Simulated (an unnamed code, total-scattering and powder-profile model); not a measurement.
**A powder scan of Na2RhN2**

Simulated profile: kinematic lines, pseudo-Voigt shape with a Gaussian part from the instrument and a Lorentzian part 0.9λ/(D cos θ) + 4ε tan θ from the sample; no absorption or asymmetry.

Set-up: X-rays of λ = 0.3542 Å; 2° to 14° in steps of 0.003°; instrument width H² = U tan²θ + V tan θ + W with U = 0.00284, V = -0.000195, W = 0.000189 deg²; strongest peak 100000 counts, Poisson noise, background 1 % of it at low angle. The phase is pure Na2RhN2. The structure is made up (other elements in a known structure type) and was relaxed with DFT (PBE) in that symmetry; it need not be stable. Peaks picked from the smoothed scan:

```csv
2θ (°),height,FWHM (°)
4.094,40.2,0.019
4.915,100.0,0.020
6.398,58.7,0.022
8.193,2.3,0.024
8.519,48.3,0.025
9.455,20.6,0.024
9.558,33.2,0.027
9.840,10.0,0.027
10.661,11.4,0.029
11.830,3.8,0.031
12.304,1.1,0.031
12.817,11.3,0.032
13.029,6.9,0.032
13.254,11.3,0.033
13.663,9.2,0.034
```

Picked widths are read at half the prominence, so those of peaks with close neighbours or at the end of the range are artefacts.

Q: What cell do the peaks give, and how far can it be trusted?

On hexagonal axes (1/d² = 4(h² + hk + k²)/(3a²) + l²/c²) the peaks free of neighbours at other d are 4.094° = 001, 4.915° = 100, 6.398° = 101, 8.193° = 002, 8.519° = 110, 9.455° = 111, 9.558° = 102, 9.840° = 200, 10.661° = 021, 11.830° = 112, 12.817° = 022, 13.029° = 210, 13.254° = 013, 13.663° = 211. Least squares on the picked positions gives a = 4.7688 Å, c = 4.9586 Å, r.m.s. 0.0002° in 2θ. The other picked peaks are weak, overlap or lie at the end of the range, and are left out of the fit.

The simulation used a = 4.7689 Å, c = 4.9585 Å in P-3m1, with microstrain 0.001; 15 lines above 0.2 % of the strongest lie in the range and 15 maxima were picked. The fitted edges miss the true ones by up to 0.0001 Å.

In the true structure no condition holds for general hkl: the lattice is primitive. The space group sets no further condition on zones or rows. Absences alone leave P3, P-3, P312, P321, P3m1, P31m, P-31m, P-3m1, P6, P-6, P6/m, P622, P6mm, P-6m2, P-62m and P6/mmm; intensities must choose among them.

The run (unnamed code, cell relaxation, PBE, Na2RhN2, 5 atoms, k-mesh 7×7×5, cutoff 420 eV) took 15 s on 4 threads of Arm Neoverse V2, shared host.

[Logs are printed without paths, hosts, clocks, repeated set-up lines and the standing remarks that a program may print on its own settings, such as how far it seeks lower states.]

[A formula made up here can match a known compound.]
